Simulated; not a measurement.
# BiAsPbO6: complex band structure

Wanted: the relaxed cell of BiAsPbO6, its band edges and its decay constants. It is built by putting Bi for part of the As in the As2PbO6 structure of space group P-31m, with the volume rescaled by atomic radii. The parent structure comes from the Materials Project.

Calculated with an electronic-structure code; PBE DFT, plane waves, PAW files, in the first sound run; inputs show where later runs differ.

The structure was built from a prototype and need not be the compound's stable phase.

### Step 1. The structure

Symmetry: P312, No. 149, trigonal system. Conventional cell: a = 5.021 Å, b = 5.021 Å, c = 5.660 Å, α = 90.00°, β = 90.00°, γ = 120.00°. Nearest to As lie 6 O at 1.89 Å. Nearest to Bi lie 6 O at 1.89 Å. Pb has 6 O at 2.62 Å nearest. Nearest to O lie 1 As at 1.89 Å and 1 Bi at 1.89 Å and 1 Pb at 2.62 Å. It derives from As2PbO6. Bi for part of the As in the As2PbO6 structure of space group P-31m. Farther neighbours and most contacts between anions are not listed.

### Step 2. Relaxing the new crystal

The substituted atoms don't fit the parent's cell, so cell and atoms relax together. A small smearing keeps the run stable in case the gap closes on the way.

Input file input.yaml:

```yaml
crystal:
  lattice:
    - [5.021371517, 0.0, 0.0]
    - [-2.5106857585, 4.3486352956, 0.0]
    - [0.0, 0.0, 5.6602497412]
  atoms:
    - { symbol: As, position: [0.6666666667, 0.3333333333, 0.5] }
    - { symbol: Bi, position: [0.3333333333, 0.6666666667, 0.5] }
    - { symbol: Pb, position: [0.0, 0.0, 0.0] }
    - { symbol: O, position: [0.3842555, 0.3842555, 0.68791971] }
    - { symbol: O, position: [0.6157445, 0.0, 0.68791971] }
    - { symbol: O, position: [0.0, 0.6157445, 0.68791971] }
    - { symbol: O, position: [0.3842555, 0.0, 0.31208029] }
    - { symbol: O, position: [0.0, 0.3842555, 0.31208029] }
    - { symbol: O, position: [0.6157445, 0.6157445, 0.31208029] }
kpoints:
  mp_grid: { grid: [6, 6, 4] }
scf:
  occupations: { method: gaussian, width: 0.03 }
hamiltonian:
  xc: pbe
output:
  forces: true
  stress: true
relax:
  f_tol: 0.02
  max_steps: 60
  cell: {}
```

On the command line:

```console
dft run input.yaml --threads 2 --pin off --max-ram 4096MiB --backend cpu --events-out ev --progress --plain --runs-dir out
```

Numbers of over 12 decimals in the logs are rounded to 6 here.

The program printed:

```text
Engine: dft, aarch64-unknown-linux-gnu
Pseudopotentials: kind: paw
Pseudopotential: As, paw, valence charge 15, recommended cutoff 420 eV (normal), As.paw
Pseudopotential: Bi, paw, valence charge 15, recommended cutoff 420 eV (normal), Bi.paw
Pseudopotential: Pb, paw, valence charge 14, recommended cutoff 420 eV (normal), Pb.paw
Pseudopotential: O, paw, valence charge 6, recommended cutoff 420 eV (normal), O.paw
Functional definition: PBE
  parameter kappa = 0.804
  parameter beta = 0.066725
  exchange = pbe_x(kappa = kappa, mu = beta*pi^2/3)
  correlation = pbe_c(beta = beta)
Crystal: 9 atoms, lattice volume = 123.598 Å³
Basis set: ecut = 420 eV, 2461 PW (Γ), exchange–correlation on 72×72×80 points (8 copies of the dense FFT grid, shifted against one another)
Bands: 49, of which v1, the nominal top of the filled ones, is band 40 counted from 1 (39 counted from 0)
Symmetry: 6 space group operations
Space group: P312 (ITA 149), of the structure as read, at distance tolerance 5.0e-5 Å
k-points: 24 of 144 (time reversal used)
Non-local potential: As, projectors of the file, l = 0: 2, l = 1: 2, l = 2: 3, l = 3: 1
Non-local potential: Bi, projectors of the file, l = 0: 2, l = 1: 2, l = 2: 2, l = 3: 2
Non-local potential: Pb, projectors of the file, l = 0: 2, l = 1: 2, l = 2: 2, l = 3: 2
Non-local potential: O, projectors of the file, l = 0: 2, l = 1: 2, l = 2: 1
PAW form: soft (Blöchl's): semilocal exchange-correlation on the pseudo side does not see the compensation charge
PAW one-centre angular grid: As, 590 points (default); XC on 64 Gauss nodes
PAW one-centre angular grid: Bi, 590 points (default); XC on 64 Gauss nodes
PAW one-centre angular grid: Pb, 590 points (default); XC on 64 Gauss nodes
PAW one-centre angular grid: O, 110 points (default); XC on 64 Gauss nodes
Initial density: superposition of atomic densities (neutral atoms: chi_scale 0, normalization atom), corrected by the library's trained network
Initial wavefunctions: pseudopotential atomic-orbital guess
Functional: x = pbe(κ = 0.804, μ = 0.219515), c = pbe(β = 0.066725)
SCF iter   1: F=—  HF=-32554.292707 eV  |F-HF|=—  |Δ(HF+E_count)|=         —  Δρ=3.25e-3  dr2=9.40e-3  ethr=1.77e-3  ⟨swp⟩=6.4  Hψ=5062  notcnv=0  defer=2
preconditioner: auto → Resta (q_TF=auto, 2.537 Å⁻¹)  ε∞=3.6  [insulator: Δε(μ)=2.255 eV  Ē_g=17.185 eV  σ=0.030 eV  W_gap=1.00  n_scr=28 (ndim 8)  ℏωp=27.9 eV  f_vac=0.122  D(μ)=0.00/eV (n_scr^D=0)  ε∞_Penn≈3.6]
SCF iter   2: F=—  HF=-32554.293974 eV  |F-HF|=—  |Δ(HF+E_count)|=   1.27e-3  Δρ=1.37e-3  dr2=1.08e-3  ethr=1.17e-5  ⟨swp⟩=2.0  Hψ=2061  notcnv=0  defer=80
SCF iter   3: F=—  HF=-32554.294882 eV  |F-HF|=—  |Δ(HF+E_count)|=   9.08e-4  Δρ=6.32e-4  dr2=2.99e-4  ethr=1.36e-6  ⟨swp⟩=2.9  Hψ=2256  notcnv=0  defer=80
SCF iter   4: F=—  HF=-32554.295183 eV  |F-HF|=—  |Δ(HF+E_count)|=   3.01e-4  Δρ=1.04e-4  dr2=2.59e-5  ethr=3.74e-7  ⟨swp⟩=2.1  Hψ=1588  notcnv=0  defer=80
SCF iter   5: F=—  HF=-32554.295355 eV  |F-HF|=—  |Δ(HF+E_count)|=   1.72e-4  Δρ=3.57e-5  dr2=2.83e-6  ethr=3.24e-8  ⟨swp⟩=2.0  Hψ=2032  notcnv=0  defer=80
SCF iter   6: F=—  HF=-32554.295359 eV  |F-HF|=—  |Δ(HF+E_count)|=   3.67e-6  Δρ=1.33e-5  dr2=3.41e-7  ethr=3.53e-9  ⟨swp⟩=2.0  Hψ=2035  notcnv=0  defer=80
SCF iter   7: F=-32554.295359 eV  HF=-32554.295359 eV  |F-HF|=7.30e-8  |Δ(HF+E_count)|=   2.48e-7  Δρ=5.01e-6  dr2=3.39e-8  ethr=1.25e-10  ⟨swp⟩=5.4  Hψ=4599  notcnv=0
SCF 1 converged in 7 iterations: F = -32554.295359 eV  dr2 = 3.39e-8
  greatest PAW one-centre occupation: 1.000 electrons in one spin orbital (limit 2), on the As atom at site 0 (counted from 0), in its partial waves of l = 2
relax step   1: F+E_penalty+E_count = -32554.29535883 eV  Δ(F+E_penalty+E_count) = +0.000e0 eV  max|allowed force component| = 5.580e0 eV/Å  Δτ_max = 0.0000 Å  P = +31.348 GPa  Ω = 123.598 Å³  (7 SCF iters, dr2 threshold 1.00e-7 eV, accepted)
Crystal: 9 atoms, lattice volume = 134.310 Å³
Basis set: ecut = 420 eV, 2629 PW (Γ), exchange–correlation on 72×72×80 points (8 copies of the dense FFT grid, shifted against one another)
Initial density: handed on by an earlier stage of this run
Initial wavefunctions: those handed on with the density
iter 1 solved again at ethr=9.24e-4 eV; its pass at ethr=3.10e-3 eV (dr2=7.39e-1 eV) is discarded
SCF iter   1: F=—  HF=-32558.252456 eV  |F-HF|=—  |Δ(HF+E_count)|=         —  Δρ=2.99e-2  dr2=7.42e-1  ethr=9.24e-4  ⟨swp⟩=1.5  Hψ=7085  notcnv=0
preconditioner: auto → Resta (q_TF=auto, 2.503 Å⁻¹)  ε∞=3.7  [insulator: Δε(μ)=1.465 eV  Ē_g=16.322 eV  σ=0.030 eV  W_gap=1.00  n_scr=28 (ndim 8)  ℏωp=26.8 eV  f_vac=0.143  D(μ)=0.00/eV (n_scr^D=0)  ε∞_Penn≈3.7]
SCF iter   2: F=—  HF=-32558.073384 eV  |F-HF|=—  |Δ(HF+E_count)|=   1.79e-1  Δρ=1.19e-2  dr2=8.55e-2  ethr=9.24e-4  ⟨swp⟩=2.5  Hψ=1863  notcnv=0  defer=2
SCF iter   3: F=—  HF=-32558.063110 eV  |F-HF|=—  |Δ(HF+E_count)|=   1.03e-2  Δρ=4.65e-3  dr2=1.53e-2  ethr=1.07e-4  ⟨swp⟩=2.2  Hψ=2445  notcnv=0  defer=86
SCF iter   4: F=—  HF=-32558.063377 eV  |F-HF|=—  |Δ(HF+E_count)|=   2.67e-4  Δρ=1.12e-3  dr2=1.38e-3  ethr=1.91e-5  ⟨swp⟩=2.4  Hψ=2071  notcnv=0  defer=86
SCF iter   5: F=—  HF=-32558.063921 eV  |F-HF|=—  |Δ(HF+E_count)|=   5.44e-4  Δρ=3.00e-4  dr2=1.48e-4  ethr=1.73e-6  ⟨swp⟩=2.0  Hψ=1864  notcnv=0  defer=86
SCF iter   6: F=—  HF=-32558.063924 eV  |F-HF|=—  |Δ(HF+E_count)|=   2.56e-6  Δρ=1.44e-4  dr2=2.69e-5  ethr=1.85e-7  ⟨swp⟩=2.0  Hψ=1979  notcnv=0  defer=86
SCF iter   7: F=—  HF=-32558.063959 eV  |F-HF|=—  |Δ(HF+E_count)|=   3.55e-5  Δρ=2.55e-5  dr2=1.06e-6  ethr=3.36e-8  ⟨swp⟩=2.3  Hψ=1730  notcnv=0  defer=86
SCF iter   8: F=-32558.063962 eV  HF=-32558.063962 eV  |F-HF|=1.76e-7  |Δ(HF+E_count)|=   2.58e-6  Δρ=6.48e-6  dr2=6.83e-8  ethr=1.12e-9  ⟨swp⟩=5.0  Hψ=4251  notcnv=0
SCF 2 converged in 8 iterations: F = -32558.063962 eV  dr2 = 6.83e-8
relax step   2: F+E_penalty+E_count = -32558.06396207 eV  Δ(F+E_penalty+E_count) = -3.769e0 eV  max|allowed force component| = 7.068e-1 eV/Å  Δτ_max = 0.1365 Å  P = +2.628 GPa  Ω = 134.310 Å³  energy of the carried Pulay correction = -3.795e-2 eV  (8 SCF iters, dr2 threshold 9.00e-7 eV, accepted)
Crystal: 9 atoms, lattice volume = 130.144 Å³
Basis set: ecut = 420 eV, 2531 PW (Γ), exchange–correlation on 72×72×80 points (8 copies of the dense FFT grid, shifted against one another)
iter 1 solved again at ethr=4.39e-5 eV; its pass at ethr=3.10e-3 eV (dr2=3.51e-2 eV) is discarded
SCF iter   1: F=—  HF=-32558.177272 eV  |F-HF|=—  |Δ(HF+E_count)|=         —  Δρ=7.47e-3  dr2=3.57e-2  ethr=4.39e-5  ⟨swp⟩=2.9  Hψ=6662  notcnv=0
preconditioner: auto → Resta (q_TF=auto, 2.516 Å⁻¹)  ε∞=3.7  [insulator: Δε(μ)=1.068 eV  Ē_g=16.451 eV  σ=0.030 eV  W_gap=1.00  n_scr=28 (ndim 8)  ℏωp=27.2 eV  f_vac=0.105  D(μ)=0.00/eV (n_scr^D=0)  ε∞_Penn≈3.7]
SCF iter   2: F=—  HF=-32558.172274 eV  |F-HF|=—  |Δ(HF+E_count)|=   5.00e-3  Δρ=3.64e-3  dr2=9.26e-3  ethr=4.39e-5  ⟨swp⟩=2.1  Hψ=1609  notcnv=0
SCF iter   3: F=—  HF=-32558.171726 eV  |F-HF|=—  |Δ(HF+E_count)|=   5.47e-4  Δρ=1.18e-3  dr2=1.31e-3  ethr=1.16e-5  ⟨swp⟩=2.0  Hψ=1791  notcnv=0
SCF iter   4: F=—  HF=-32558.171600 eV  |F-HF|=—  |Δ(HF+E_count)|=   1.27e-4  Δρ=2.60e-4  dr2=9.36e-5  ethr=1.63e-6  ⟨swp⟩=2.0  Hψ=2136  notcnv=0
SCF iter   5: F=—  HF=-32558.171675 eV  |F-HF|=—  |Δ(HF+E_count)|=   7.53e-5  Δρ=8.18e-5  dr2=1.15e-5  ethr=1.17e-7  ⟨swp⟩=2.0  Hψ=2059  notcnv=0
SCF iter   6: F=—  HF=-32558.171680 eV  |F-HF|=—  |Δ(HF+E_count)|=   4.97e-6  Δρ=3.43e-5  dr2=1.23e-6  ethr=1.44e-8  ⟨swp⟩=2.0  Hψ=2135  notcnv=0
SCF iter   7: F=-32558.171683 eV  HF=-32558.171683 eV  |F-HF|=1.51e-7  |Δ(HF+E_count)|=   2.51e-6  Δρ=6.25e-6  dr2=8.34e-8  ethr=1.12e-9  ⟨swp⟩=5.0  Hψ=4470  notcnv=0
SCF 3 converged in 7 iterations: F = -32558.171683 eV  dr2 = 8.34e-8
relax step   3: F+E_penalty+E_count = -32558.17168272 eV  Δ(F+E_penalty+E_count) = -1.077e-1 eV  max|allowed force component| = 2.240e-1 eV/Å  Δτ_max = 0.0512 Å  P = +3.205 GPa  Ω = 130.144 Å³  energy of the carried Pulay correction = -2.357e-2 eV  (7 SCF iters, dr2 threshold 9.00e-7 eV, accepted)
[...]
relax step   4: F+E_penalty+E_count = -32558.19709682 eV  Δ(F+E_penalty+E_count) = -2.541e-2 eV  max|allowed force component| = 1.107e-1 eV/Å  Δτ_max = 0.0247 Å  P = +0.485 GPa  Ω = 133.455 Å³  energy of the carried Pulay correction = -3.503e-2 eV  (6 SCF iters, dr2 threshold 9.00e-7 eV, accepted)
[...]
relax step   5: F+E_penalty+E_count = -32558.19875136 eV  Δ(F+E_penalty+E_count) = -1.655e-3 eV  max|allowed force component| = 8.987e-3 eV/Å  Δτ_max = 0.0040 Å  P = +0.153 GPa  Ω = 133.775 Å³  energy of the carried Pulay correction = -3.613e-2 eV  (5 SCF iters, dr2 threshold 9.00e-7 eV, accepted)
[...]
relax step   6: F+E_penalty+E_count = -32558.19919896 eV  Δ(F+E_penalty+E_count) = -4.476e-4 eV  max|allowed force component| = 4.733e-3 eV/Å  Δτ_max = 0.0034 Å  P = +0.036 GPa  Ω = 133.775 Å³  energy of the carried Pulay correction = -3.612e-2 eV  (5 SCF iters, dr2 threshold 1.69e-7 eV, accepted)
[...]
relax step   7: F+E_penalty+E_count = -32558.28650911 eV  Δ(F+E_penalty+E_count) = -8.731e-2 eV  max|allowed force component| = 9.515e-3 eV/Å  Δτ_max = 0.0000 Å  P = +0.990 GPa  Ω = 133.775 Å³  stress off target by 1.36e0 GPa  SCF on the basis re-selected at this cell (its energy is not comparable with the rows above)  (8 SCF iters)
[...]
relax step   8: F+E_penalty+E_count = -32558.28906723 eV  Δ(F+E_penalty+E_count) = -2.558e-3 eV  max|allowed force component| = 6.457e-3 eV/Å  Δτ_max = 0.0042 Å  P = +0.132 GPa  Ω = 134.551 Å³  energy of the carried Pulay correction = -2.745e-3 eV  (5 SCF iters, dr2 threshold 9.00e-7 eV, accepted)
[...]
relax step   9: F+E_penalty+E_count = -32558.28854829 eV  Δ(F+E_penalty+E_count) = +5.189e-4 eV  max|allowed force component| = 1.774e-4 eV/Å  Δτ_max = 0.0008 Å  P = -0.006 GPa  Ω = 134.721 Å³  energy of the carried Pulay correction = -3.369e-3 eV  (5 SCF iters, dr2 threshold 7.69e-8 eV, accepted)
iter 1 solved again at ethr=2.54e-8 eV; its pass at ethr=3.10e-3 eV (dr2=2.03e-5 eV) is discarded
SCF iter   1: F=—  HF=-32558.291765 eV  |F-HF|=—  |Δ(HF+E_count)|=         —  Δρ=9.21e-5  dr2=1.02e-6  ethr=2.54e-8  ⟨swp⟩=4.0  Hψ=8627  notcnv=0
preconditioner: auto → Resta (q_TF=auto, 2.501 Å⁻¹)  ε∞=3.7  [insulator: Δε(μ)=0.901 eV  Ē_g=16.200 eV  σ=0.030 eV  W_gap=1.00  n_scr=28 (ndim 8)  ℏωp=26.8 eV  f_vac=0.120  D(μ)=0.00/eV (n_scr^D=0)  ε∞_Penn≈3.7]
SCF iter   2: F=—  HF=-32558.291836 eV  |F-HF|=—  |Δ(HF+E_count)|=   7.11e-5  Δρ=4.55e-5  dr2=2.69e-7  ethr=1.27e-9  ⟨swp⟩=2.0  Hψ=1869  notcnv=0
SCF iter   3: F=—  HF=-32558.291868 eV  |F-HF|=—  |Δ(HF+E_count)|=   3.18e-5  Δρ=1.42e-5  dr2=3.04e-8  ethr=3.37e-10  ⟨swp⟩=2.0  Hψ=1574  notcnv=0
SCF iter   4: F=—  HF=-32558.291870 eV  |F-HF|=—  |Δ(HF+E_count)|=   2.81e-6  Δρ=8.75e-7  dr2=1.03e-9  ethr=3.80e-11  ⟨swp⟩=2.1  Hψ=1971  notcnv=0
SCF iter   5: F=—  HF=-32558.291870 eV  |F-HF|=—  |Δ(HF+E_count)|=   2.00e-9  Δρ=3.08e-7  dr2=2.46e-10  ethr=1.29e-12  ⟨swp⟩=2.0  Hψ=2093  notcnv=0
SCF iter   6: F=-32558.291870 eV  HF=-32558.291870 eV  |F-HF|=2.18e-11  |Δ(HF+E_count)|=  3.86e-10  Δρ=1.13e-7  dr2=2.84e-11  ethr=1.00e-12  ⟨swp⟩=4.5  Hψ=4187  notcnv=0
SCF 10 converged in 6 iterations: F = -32558.291870 eV  dr2 = 2.84e-11
relax step  10: F+E_penalty+E_count = -32558.29187039 eV  Δ(F+E_penalty+E_count) = -3.322e-3 eV  max|allowed force component| = 1.788e-4 eV/Å  Δτ_max = 0.0000 Å  P = +0.002 GPa  Ω = 134.721 Å³  stress off target by 3.23e-2 GPa  SCF on the basis re-selected at this cell (its energy is not comparable with the rows above)  (6 SCF iters)
basis re-selected at this cell: Δ(F+E_penalty+E_count) = -3.322e-3 eV, ΔP = +0.009 GPa vs the last step (what re-selecting the basis moved, of the pressure what is left beyond the Pulay correction that the steps carried, after the strain that the cell walked since its last selection, with what the two solves' SCF thresholds leave and, on support functions, any second-order correction that the steps lacked; it is no m [...]
SCF converged after 6 iterations
Free energy (F): -32558.291870 eV
Harris-Foulkes:  -32558.291870 eV  (|F-HF|=2.18e-11)
Internal energy: -32558.291870 eV  (E = F + TS)
E sigma→0 (E₀):  -32558.291870 eV
Fermi energy:    7.553980 eV
--- Per-component energies (eV) ---
  E_band       = -515.400553
  E_kinetic    = 1737.180129
  E_local      = -7556.597969  (includes V_loc(G=0)·N_el)
  E_nonlocal   = 545.475632
  E_hartree    = 3144.999245
  E_xc         = -887.706320
  E_vxc        = -913.360909  (∫ρ·V_xc dr)
  E_paw        = -23862.767287  (= ΣΔE_a)
  E_vpaw       = -618.109793  (= ΣTr[D̂ρ^β])
  E_aug_tail   = 0.013708  (compensation charges beyond the density's cutoff)
  E_ewald      = -5678.889008
  E_smearing   = -0.000000  (= −TS)
  E_closure    = -0.000000  (closes the sum)
  Σ components = -32558.291870   (vs F -32558.291870, Δ=0.00e0)
--- Forces (eV/Å), atoms counted from 1 ---
  atom   1  As     0.00000000    -0.00000000    -0.00000000
  atom   2  Bi     0.00000000     0.00000000     0.00000000
  atom   3  Pb     0.00000000     0.00000000     0.00000000
  atom   4  O      0.00016798    -0.00006670     0.00004874
  atom   5  O     -0.00002623     0.00017883     0.00004874
  atom   6  O     -0.00014175    -0.00011213     0.00004874
  atom   7  O      0.00002623     0.00017883    -0.00004874
  atom   8  O     -0.00016798    -0.00006670    -0.00004874
  atom   9  O      0.00014175    -0.00011213    -0.00004874
  max |Σ_I F_I| component: 5.20e-17 eV/Å
--- Stress (GPa, compression-positive) ---
        0.019691      -0.000000      -0.000000
       -0.000000       0.019691      -0.000000
       -0.000000      -0.000000      -0.032280
  P = ⅓ Tr σ = 0.0024 GPa (0.024 kbar)
--- Relaxed structure (8 steps of the walk, 8 accepted, 2 SCFs on fresh bases) ---
  F+E_penalty+E_count = -32558.29187039 eV   max|allowed force component| = 1.788e-4 eV/Å   (the final SCF, on the basis selected at the relaxed cell)
  cell:  # Å, volume = 134.7208 Å³
    - [5.343947, 0, -4.945848636501107e-18]
    - [-2.671973, 4.627994, 1.087849530976362e-18]
    - [-5.575117947331519e-18, -1.802834377529533e-18, 5.447281]
  atoms:
    - { symbol: As, position: [0.666667, 0.333333, 0.5] }
    - { symbol: Bi, position: [0.333333, 0.666667, 0.5] }
    - { symbol: Pb, position: [5.596733643130773e-19, 4.84789076951649e-19, 4.59446048587808e-19] }
    - { symbol: O, position: [0.395893, 0.360597, 0.703103] }
    - { symbol: O, position: [0.639403, 0.035296, 0.703103] }
    - { symbol: O, position: [-0.035296, 0.604107, 0.703103] }
    - { symbol: O, position: [0.395893, 0.035296, 0.296897] }
    - { symbol: O, position: [-0.035296, 0.360597, 0.296897] }
    - { symbol: O, position: [0.639403, 0.604107, 0.296897] }
```

Run time: 52 s. Hardware: 2 threads of Arm Neoverse V2, shared host; peak memory 0.47 GiB; 1.7 min of CPU time.

The steps of the relaxation:

```csv
step,energy less that of the first step (eV),largest force component (eV/Å),pressure (GPa),volume (Å³)
1,0.0000,5.5804,31.35,123.60
2,-3.7686,0.7068,2.63,134.31
3,-3.8763,0.2240,3.21,130.14
4,-3.9017,0.1107,0.48,133.46
5,-3.9034,0.0090,0.15,133.78
6,-3.9038,0.0047,0.04,133.78
7*,-3.9912,0.0095,0.99,133.78
8,-3.9937,0.0065,0.13,134.55
9,-3.9932,0.0002,-0.01,134.72
10*,-3.9965,0.0002,0.00,134.72
```

Relaxation steps marked * repeat the geometry before them on a plane-wave basis chosen anew for their cell, so energy and pressure can jump there.

The run keeps the 6 symmetry operations that it works with, so distortions that break them were not tested.

```csv
"conventional cell, symmetrised",before,after,change
a (Å),5.021,5.344,+6.4 %
b (Å),5.021,5.344,+6.4 %
c (Å),5.660,5.447,-3.8 %
volume (Å³/atom),13.73,14.97,+9.0 %
```

The atoms that moved most (Å, as changes of fractional coordinates times the final cell):

```csv
atom,dx,dy,dz,length
O9,0.158,-0.054,-0.083,0.186
O6,-0.158,-0.054,0.083,0.186
O8,-0.125,-0.109,-0.083,0.186
O4,0.125,-0.109,0.083,0.186
O7,-0.032,0.163,-0.083,0.186
O5,0.032,0.163,0.083,0.186
```

This step gave:

| Item | Value |
| --- | --- |
| free energy | -32558.2919 eV |
| Fermi energy | 7.554 eV |
| pressure | 0.002367 GPa |

The largest force component on a free atom ends at 1.8e-4 eV/Å.

### Step 3. Band edges

The energy window and the wavevectors of the next steps follow from the band edges, so these are searched first, off the mesh as well.

Input file input.yaml:

```yaml
crystal:
  lattice:
    - [5.3439468544, 0.0, 0.0]
    - [-2.6719734272, 4.6279937324, 0.0]
    - [0.0, 0.0, 5.447281152]
  atoms:
    - { symbol: As, position: [0.6666666667, 0.3333333333, 0.5] }
    - { symbol: Bi, position: [0.3333333333, 0.6666666667, 0.5] }
    - { symbol: Pb, position: [0.0, 0.0, 0.0] }
    - { symbol: O, position: [0.3958931617, 0.3605966789, 0.7031027445] }
    - { symbol: O, position: [0.6394033211, 0.0352964828, 0.7031027445] }
    - { symbol: O, position: [-0.0352964828, 0.6041068383, 0.7031027445] }
    - { symbol: O, position: [0.3958931617, 0.0352964828, 0.2968972555] }
    - { symbol: O, position: [-0.0352964828, 0.3605966789, 0.2968972555] }
    - { symbol: O, position: [0.6394033211, 0.6041068383, 0.2968972555] }
kpoints:
  mp_grid: { grid: [6, 6, 4] }
  band_path: { path: [VBM, CBM], npoints: 30 }
scf:
  occupations: { method: fixed }
hamiltonian:
  xc: pbe
output:
  eigenvalues: true
  write_potential: true
  write_density: true
  volumetric_format: npy
```

The program printed:

```text
[...]
Crystal: 9 atoms, lattice volume = 134.721 Å³
Basis set: ecut = 420 eV, 2605 PW (Γ)
Bands: 49, of which v1, the nominal top of the filled ones, is band 40 counted from 1 (39 counted from 0)
Symmetry: 6 space group operations
[...]
k-points: 24 of 144 (time reversal used)
[...]
SCF iter   1: F=—  HF=-32558.290262 eV  |F-HF|=—  |Δ(HF+E_count)|=         —  Δρ=2.87e-3  dr2=5.32e-3  ethr=1.77e-3  ⟨swp⟩=5.8  Hψ=4265  notcnv=0  defer=168
[...]
SCF iter   7: F=-32558.292014 eV  HF=-32558.292014 eV  |F-HF|=4.53e-8  |Δ(HF+E_count)|=   3.05e-7  Δρ=4.25e-6  dr2=3.48e-8  ethr=1.25e-10  ⟨swp⟩=11.0  Hψ=5243  notcnv=0
SCF 1 converged in 7 iterations: F = -32558.292014 eV  dr2 = 3.48e-8
[...]
NSCF: frozen V_eff on 34 k-points
[...]
SCF converged after 7 iterations
Free energy (F): -32558.292014 eV
[...]
Internal energy: -32558.292014 eV  (E = F + TS)
E sigma→0 (E₀):  -32558.292014 eV
Fermi energy:    7.103051 eV
[...]
--- Band table (eV; the first three rows and the last of 24) ---
  k-point 0: bands = [... 36 lower, 5.8627, 5.9265, 6.2679, 6.2679, 8.8233, 11.2270, 11.5589, 12.9119, ... 5 higher]
  k-point 1: bands = [... 36 lower, 5.9802, 6.0499, 6.2075, 6.3501, 8.4931, 11.0175, 12.1416, 12.4604, ... 5 higher]
  k-point 2: bands = [... 36 lower, 5.9454, 6.2951, 6.2951, 6.6697, 8.0042, 10.9838, 12.0821, 12.0821, ... 5 higher]
  k-point 23: bands = [... 36 lower, 5.7479, 6.2255, 6.3102, 6.4091, 9.1286, 11.1195, 11.6109, 11.7872, ... 5 higher]
```

Wall time 30 s (2 threads); peak memory 0.45 GiB.

This step gave:

* free energy: -32558.2920 eV
* Fermi energy: 7.103 eV
* gap on the k-mesh: 0.9012 eV
* gap on path: 0.8208 eV, by band count; negative where bands overlap
* direct gap on path: 1.334 eV
* edge places on path: 0, 0.8784 1/A along the path

The electronic bands at the labelled points (eV, zero at the Fermi level (highest filled level under fixed occupations); # counts the bands kept):

```csv
point,#15,#16,#17,#18,#19,#20,#21,#22
VBM,-1.03,-0.92,-0.82,0.08,1.87,3.07,4.91,5.33
halfway,-1.16,-0.95,-0.73,-0.24,1.68,3.47,5.12,5.34
CBM,-1.16,-0.81,-0.81,-0.43,0.90,3.88,4.98,4.98
```

The searched edges give 0.821 eV, under the 0.901 eV of the mesh, which misses an edge.

[end of part 1 of 3]

[Logs are printed without paths, hosts, clocks, repeated set-up lines and the standing remarks that a program may print on its own settings, such as how far it seeks lower states.]

[Hosts, paths, dates, database ids (printed as entryN), source tags and the programs' standing remarks are cut or masked in the printed files.]
